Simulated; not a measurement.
# Simulated STM of Pb(511), part 3 of 3

What would an STM show on Pb(511) at several biases?

Plane-wave DFT, PBE-D3(BJ), built-in PAW (the session's first sound run).

So far, work function, upper face (eV): step 2 (relaxation) 3.72; step 3 (images and spectra) 3.71.

### 4. The same run with other settings

Level of this step: plane-wave DFT, PBE-D3(BJ), built-in PAW; Tersoff-Hamann images.

A run with a changed input: it repeats the earlier run that gave the images with kpoints.mp_grid.grid from [18, 8, 1] to [5, 2, 1]; its output block differs too.

Contents of input.yaml:

```yaml
crystal:
  lattice:
    - [3.50017857, -1.0e-09, 0.0]
    - [-1.7500892825, 9.0937306705, 0.0]
    - [0.0, 0.0, 25.5736514975]
  atoms:
    - { symbol: Pb, position: [0.555555555, 0.11111111, 0.3323733414] }
    - { symbol: Pb, position: [0.74074074, 0.48148148, 0.36962371] }
    - { symbol: Pb, position: [0.925925925, 0.85185185, 0.4068740786] }
    - { symbol: Pb, position: [0.1134859137, 0.2211496371, 0.44066348] }
    - { symbol: Pb, position: [0.2907393282, 0.5838294538, 0.4805442055] }
    - { symbol: Pb, position: [0.4820623363, 0.9565060258, 0.5199437705] }
    - { symbol: Pb, position: [0.6625729865, 0.3210140941, 0.5564258687] }
    - { symbol: Pb, position: [0.8520392967, 0.6865558868, 0.5957527824] }
    - { symbol: Pb, position: [0.031756612, 0.0647703705, 0.6294200851] }
    - { symbol: Pb, position: [0.2205102843, 0.4244225984, 0.6627148164] }
kpoints:
  mp_grid: { grid: [5, 2, 1] }
hamiltonian:
  xc: pbe
  dispersion: d3bj
scf:
  occupations: { method: fermi_dirac, width: 0.05 }
  convergence: { dr2_threshold: 1.0e-09 }
  n_extra_bands: 22
efield:
  axis: 3
  dipole_correction: true
  ramp_position: 0.97
  ramp_width: 0.06
output:
  band_densities: [{ e_range: [-0.4, 0] }, { e_range: [0, 0.4] }]
  write_potential: true
  write_density: true
  volumetric_format: npy
```

Launch:

```bash
> dft run input.yaml --threads 4 --pin off --max-ram 6144MiB --backend cpu --events-out ev --progress --plain --runs-dir out
```

Numbers of over 12 decimals in the logs are rounded to 6 here.

What it wrote:

```text
[...]
Crystal: 10 atoms, lattice volume = 814.001 Å³
Basis set: ecut = 420 eV, 15947 PW (Γ)
Bands: 92, of which v1, the nominal top of the filled ones, is band 70 counted from 1 (69 counted from 0)
Symmetry: 1 space group operations
[...]
k-points: 6 of 10 (time reversal used)
[...]
SCF iter   1: F=—  HF=-119065.767130 eV  |F-HF|=—  |Δ(HF+E_count)|=         —  Δρ=1.04e-3  dr2=4.47e-2  ethr=1.77e-3  p=-0.005 e·Å  D=-1.06e-3 V/Å  ΔV_dip=0.03 eV  dr2_dipole=2.21e-6  V_vac-E_F(+/−)=3.61/3.58 eV  ⟨swp⟩=6.5  Hψ=2256  notcnv=0  defer=42
[...]
SCF iter   9: F=-119065.766965 eV  HF=-119065.766965 eV  |F-HF|=3.64e-10  |Δ(HF+E_count)|=  8.59e-10  Δρ=1.76e-7  dr2=4.99e-10  ethr=1.00e-12  p=-0.001 e·Å  D=-3.22e-4 V/Å  ΔV_dip=0.01 eV  dr2_dipole=4.03e-11  V_vac-E_F(+/−)=3.67/3.67 eV  ⟨swp⟩=15.0  Hψ=3084  notcnv=0
SCF 1 converged in 9 iterations: F = -119065.766965 eV  dr2 = 4.99e-10
[...]
SCF converged after 9 iterations
Free energy (F): -119065.766965 eV
[...]
Internal energy: -119065.708287 eV  (E = F + TS)
E sigma→0 (E₀):  -119065.737626 eV
Entropy (-TS):   -0.058678 eV (-5.868 meV/atom)
Fermi energy:    1.804839 eV
Dipole field:    D = -0.000326 V/Å  (p = -0.001468 e·Å, saw-weighted, corrected)
Work function:   Φ+ = 3.6740 eV   Φ− = 3.6657 eV
[...]
--- Band table (eV; the first three rows and the last of 6) ---
  k-point 0: bands = [... 66 lower, 0.8349, 1.0365, 2.0733, 2.1455, 2.6451, 3.3533, 3.5063, 4.5263, ... 18 higher]
  k-point 1: bands = [... 66 lower, 1.1493, 1.8430, 1.8747, 3.0460, 3.1648, 4.0775, 4.1308, 4.2647, ... 18 higher]
  k-point 2: bands = [... 66 lower, 0.7871, 1.2778, 1.4907, 1.8054, 1.9220, 2.4449, 2.6197, 2.8312, ... 18 higher]
  k-point 5: bands = [... 66 lower, 0.0814, 0.3237, 0.7662, 0.8363, 1.0980, 1.4205, 1.8681, 2.0538, ... 18 higher]
--- Band densities, each state counted as filled ---
  window                                       electrons  max residual (eV)  cut levels
  e_range: [-0.4, 0]                            2.000000             2.6e-6           0
  e_range: [0, 0.4]                             3.600000             4.6e-5           0
```

Elapsed: 13 s, on 4 threads of Intel Xeon Platinum 8488C (Sapphire Rapids), shared host; peak memory 1.8 GiB.

```tsv
quantity	this run	earlier run	difference
work function, upper face (eV)	3.674	3.714	-0.040
dipole along the normal (e·Å)	-0.001468	-0.002222	7.5e-4
decay constant at -0.4 V (Å⁻¹)	1.066	1.060	0.0059
corrugation at -0.4 V, setpoint from 3.5 Å (Å)	1.202	1.129	0.073
decay constant at +0.4 V (Å⁻¹)	1.016	1.029	-0.013
corrugation at +0.4 V, setpoint from 3.5 Å (Å)	1.382	1.256	0.13
```

What moves beyond 0.01 in its unit (for the dipole 0.5 % and 5e-5 e·Å, for corrugations under 0.1 Å a tenth of their size): dipole along the normal (+0.000754 e·Å), corrugation at +0.4 V, setpoint from 3.5 Å (+0.126 Å), corrugation at -0.4 V, setpoint from 3.5 Å (+0.0734 Å), work function, upper face (-0.0396 eV) and decay constant at +0.4 V (-0.0132 Å⁻¹).

The change shows in the results, which are not taken further.

### 5. The same run with other settings: kpoints.mp_grid.shift = [0.5, 0.5, 0.0]

Another changed input: it repeats the earlier run that gave the images with kpoints.mp_grid.shift to [0.5, 0.5, 0.0]; its output block differs too.

input.yaml, as its differences from that of step 4:

```diff
@@ -17,3 +17,3 @@
 kpoints:
-  mp_grid: { grid: [5, 2, 1] }
+  mp_grid: { grid: [18, 8, 1], shift: [0.5, 0.5, 0.0] }
 hamiltonian:
```

What it wrote:

```text
[...]
Crystal: 10 atoms, lattice volume = 814.001 Å³
Basis set: ecut = 420 eV, 15947 PW (Γ)
Bands: 92, of which v1, the nominal top of the filled ones, is band 70 counted from 1 (69 counted from 0)
Symmetry: 1 space group operations
[...]
k-points: 72 of 144 (time reversal used)
[...]
SCF iter   1: F=—  HF=-119065.756589 eV  |F-HF|=—  |Δ(HF+E_count)|=         —  Δρ=8.37e-4  dr2=1.59e-2  ethr=1.77e-3  p=-0.005 e·Å  D=-1.06e-3 V/Å  ΔV_dip=0.03 eV  dr2_dipole=5.26e-4  V_vac-E_F(+/−)=3.61/3.58 eV  ⟨swp⟩=6.7  Hψ=27351  notcnv=0  defer=432
[...]
SCF iter   9: F=-119065.760980 eV  HF=-119065.760980 eV  |F-HF|=8.73e-11  |Δ(HF+E_count)|=   1.48e-9  Δρ=1.38e-7  dr2=3.07e-10  ethr=1.00e-12  p=-0.002 e·Å  D=-5.15e-4 V/Å  ΔV_dip=0.01 eV  dr2_dipole=4.24e-13  V_vac-E_F(+/−)=3.73/3.71 eV  ⟨swp⟩=14.2  Hψ=31056  notcnv=0
SCF 1 converged in 9 iterations: F = -119065.760980 eV  dr2 = 3.07e-10
[...]
SCF converged after 9 iterations
Free energy (F): -119065.760980 eV
[...]
Internal energy: -119065.715623 eV  (E = F + TS)
E sigma→0 (E₀):  -119065.738301 eV
Entropy (-TS):   -0.045357 eV (-4.536 meV/atom)
Fermi energy:    1.773210 eV
Dipole field:    D = -0.000515 V/Å  (p = -0.002317 e·Å, saw-weighted, corrected)
Work function:   Φ+ = 3.7270 eV   Φ− = 3.7138 eV
[...]
--- Band table (eV; the first three rows and the last of 72) ---
  k-point 0: bands = [... 66 lower, 0.5496, 1.2835, 2.0560, 2.1847, 2.6281, 3.2297, 3.6366, 4.3802, ... 18 higher]
  k-point 1: bands = [... 66 lower, 0.8068, 1.6089, 2.0686, 2.4208, 2.9192, 3.0964, 3.7665, 4.3001, ... 18 higher]
  k-point 2: bands = [... 66 lower, 1.0395, 1.5692, 2.3724, 2.5167, 3.1063, 3.5832, 3.7425, 4.1807, ... 18 higher]
  k-point 71: bands = [... 66 lower, -0.1521, -0.0992, 0.0866, 0.1130, 1.3478, 1.7166, 2.3413, 2.5110, ... 18 higher]
--- Band densities, each state counted as filled ---
  window                                       electrons  max residual (eV)  cut levels
  e_range: [-0.4, 0]                            2.166667             4.7e-6           0
  e_range: [0, 0.4]                             2.611111             6.6e-5           0
```

Wall time 2.4 min (4 threads); peak memory 5.5 GiB; 9.4 min of CPU time.

This step gave:

- energy at zero smearing: -119065.7383 eV
- work function, upper face: 3.727 eV
- dipole along the normal: -0.002317 e·Å

Tip height over the top atom over a1 and a2. Constant current at the density 2.932e-05 e/Å^3, sample bias -0.4 V.

Ten even steps from '_' (2.78 Å) to '@' (3.94 Å):
```
::::::::::::::::::::::::::::::::::::::::::::::::
::::::::::::::::::............::::::::::::::::::
................................................
________________________________________________
________________________________________________
________________________________________________
................................................
----------==============------------------------
++++++********************++++++++++++++++++++++
################################################
%%%%%%%%@@@@@@@@@@@@%%%%%%%%%%%%%%%%%%%%%%%%%%%%
@@@@@@@@@@@@@@@@@@@@@@@@@@@@@@@@@@@@@@@@@@@@@@@@
@@@@@@@@@@@@@@@@@@@@@@@@@@@@@@@@@@@@@@@@@@@@@@@@
@@@@@@@@@@@@@@@@@@@@@@@@@@@@@@@@@@@@@@@@@@@@@@@@
%%@@@@@@@@@@@@@@@@%%%%%%%%%%%%%%%%%%%%%%%%%%%%%%
%%%%%%%%%%%%%%%%################################
************************************************
++++++++++++++++++++++================++++++++++
====================----------------============
------------------------------------------------
------------------------::::::------------------
------::::::::::::::::::::::::::::::::::::::----
```
Columns: a1 from 0 to 0.958; rows upwards: a2 from 0 to 0.984.

Tip height over the top atom over a1 and a2. Constant current at the density 4.644e-05 e/Å^3, sample bias +0.4 V.

Values in Å, 12 rows by 16 columns, each cell a mean:
```
3.12 3.12 3.11 3.11 3.10 3.09 3.08 3.08 3.08 3.08 3.09 3.10 3.11 3.11 3.12 3.12
2.91 2.90 2.89 2.89 2.88 2.87 2.86 2.86 2.86 2.87 2.88 2.89 2.90 2.91 2.91 2.91
2.73 2.73 2.72 2.72 2.71 2.71 2.70 2.71 2.71 2.72 2.72 2.73 2.73 2.74 2.74 2.74
2.92 2.93 2.94 2.95 2.95 2.96 2.96 2.96 2.95 2.94 2.94 2.93 2.92 2.92 2.92 2.92
3.39 3.40 3.42 3.43 3.44 3.44 3.44 3.43 3.42 3.40 3.39 3.37 3.36 3.36 3.36 3.37
3.73 3.74 3.76 3.77 3.77 3.77 3.76 3.75 3.74 3.72 3.71 3.70 3.69 3.69 3.70 3.71
3.88 3.90 3.91 3.91 3.91 3.91 3.90 3.89 3.87 3.86 3.84 3.84 3.84 3.84 3.85 3.87
3.86 3.87 3.87 3.88 3.87 3.87 3.85 3.84 3.82 3.81 3.80 3.80 3.80 3.81 3.83 3.84
3.69 3.69 3.70 3.70 3.69 3.68 3.67 3.65 3.64 3.63 3.63 3.63 3.64 3.65 3.66 3.67
3.45 3.46 3.46 3.45 3.45 3.44 3.43 3.42 3.41 3.40 3.40 3.41 3.42 3.42 3.44 3.44
3.30 3.30 3.30 3.29 3.29 3.28 3.27 3.27 3.26 3.26 3.26 3.27 3.28 3.28 3.29 3.30
3.21 3.21 3.21 3.20 3.19 3.19 3.18 3.18 3.18 3.18 3.18 3.19 3.20 3.20 3.21 3.21
```
Columns: a1 from 0 to 0.958; rows upwards: a2 from 0 to 0.984.

```tsv
quantity	this run	earlier run	difference
work function, upper face (eV)	3.727	3.714	0.013
dipole along the normal (e·Å)	-0.002317	-0.002222	-9.5e-5
decay constant at -0.4 V (Å⁻¹)	1.060	1.060	-3.1e-4
corrugation at -0.4 V, setpoint from 3.5 Å (Å)	1.167	1.129	0.038
decay constant at +0.4 V (Å⁻¹)	1.029	1.029	4.0e-4
corrugation at +0.4 V, setpoint from 3.5 Å (Å)	1.257	1.256	9.3e-4
```

What moves beyond 0.01 in its unit (for the dipole 0.5 % and 5e-5 e·Å, for corrugations under 0.1 Å a tenth of their size): corrugation at -0.4 V, setpoint from 3.5 Å (+0.0385 Å), dipole along the normal (-9.48e-05 e·Å) and work function, upper face (+0.0134 eV).

### 6. Results

```yaml
work_function: 3.71 eV
filled_states_sample_bias_minus_0p05_v_setpoint_the_mean_density_at_3p5_a: corrugation 0.94 Å, highest over Pb
filled_states_sample_bias_minus_0p4_v_setpoint_the_mean_density_at_3p5_a: corrugation 1.1 Å, highest over Pb
filled_states_sample_bias_minus_1p2_v_setpoint_the_mean_density_at_3p5_a: corrugation 1.3 Å, highest over Pb
empty_states_sample_bias_plus_0p05_v_setpoint_the_mean_density_at_3p5_a: corrugation 1.1 Å, highest over Pb
empty_states_sample_bias_plus_0p4_v_setpoint_the_mean_density_at_3p5_a: corrugation 1.3 Å, highest over Pb
empty_states_sample_bias_plus_1p2_v_setpoint_the_mean_density_at_3p5_a: corrugation 1.3 Å, highest over Pb
```

The bright spots lie over Pb in the filled states and over Pb in the empty states, with corrugations from 0.94 to 1.3 Å. Between 3 and 5 Å the density falls as exp(−2κz) with κ from 0.97 to 1.10 Å⁻¹, so the current drops by a factor of 7.0 to 9.0 per ångström. On this stepped face the corrugation is mostly the profile of the step. Windows of 0.1 eV or less hold few states of the mesh, so their images are sensitive to sampling. The Tersoff-Hamann model takes an s-wave tip and leaves out forces between tip and sample. The in-plane cell was held at the value typed in, not relaxed. Spin-orbit coupling is left out, which matters for the bands of elements this heavy.

[Logs are printed without paths, hosts, clocks, repeated set-up lines and the standing remarks that a program may print on its own settings, such as how far it seeks lower states.]

[Hosts, paths, dates, database ids (printed as entryN), source tags and the programs' standing remarks are cut or masked in the printed files.]
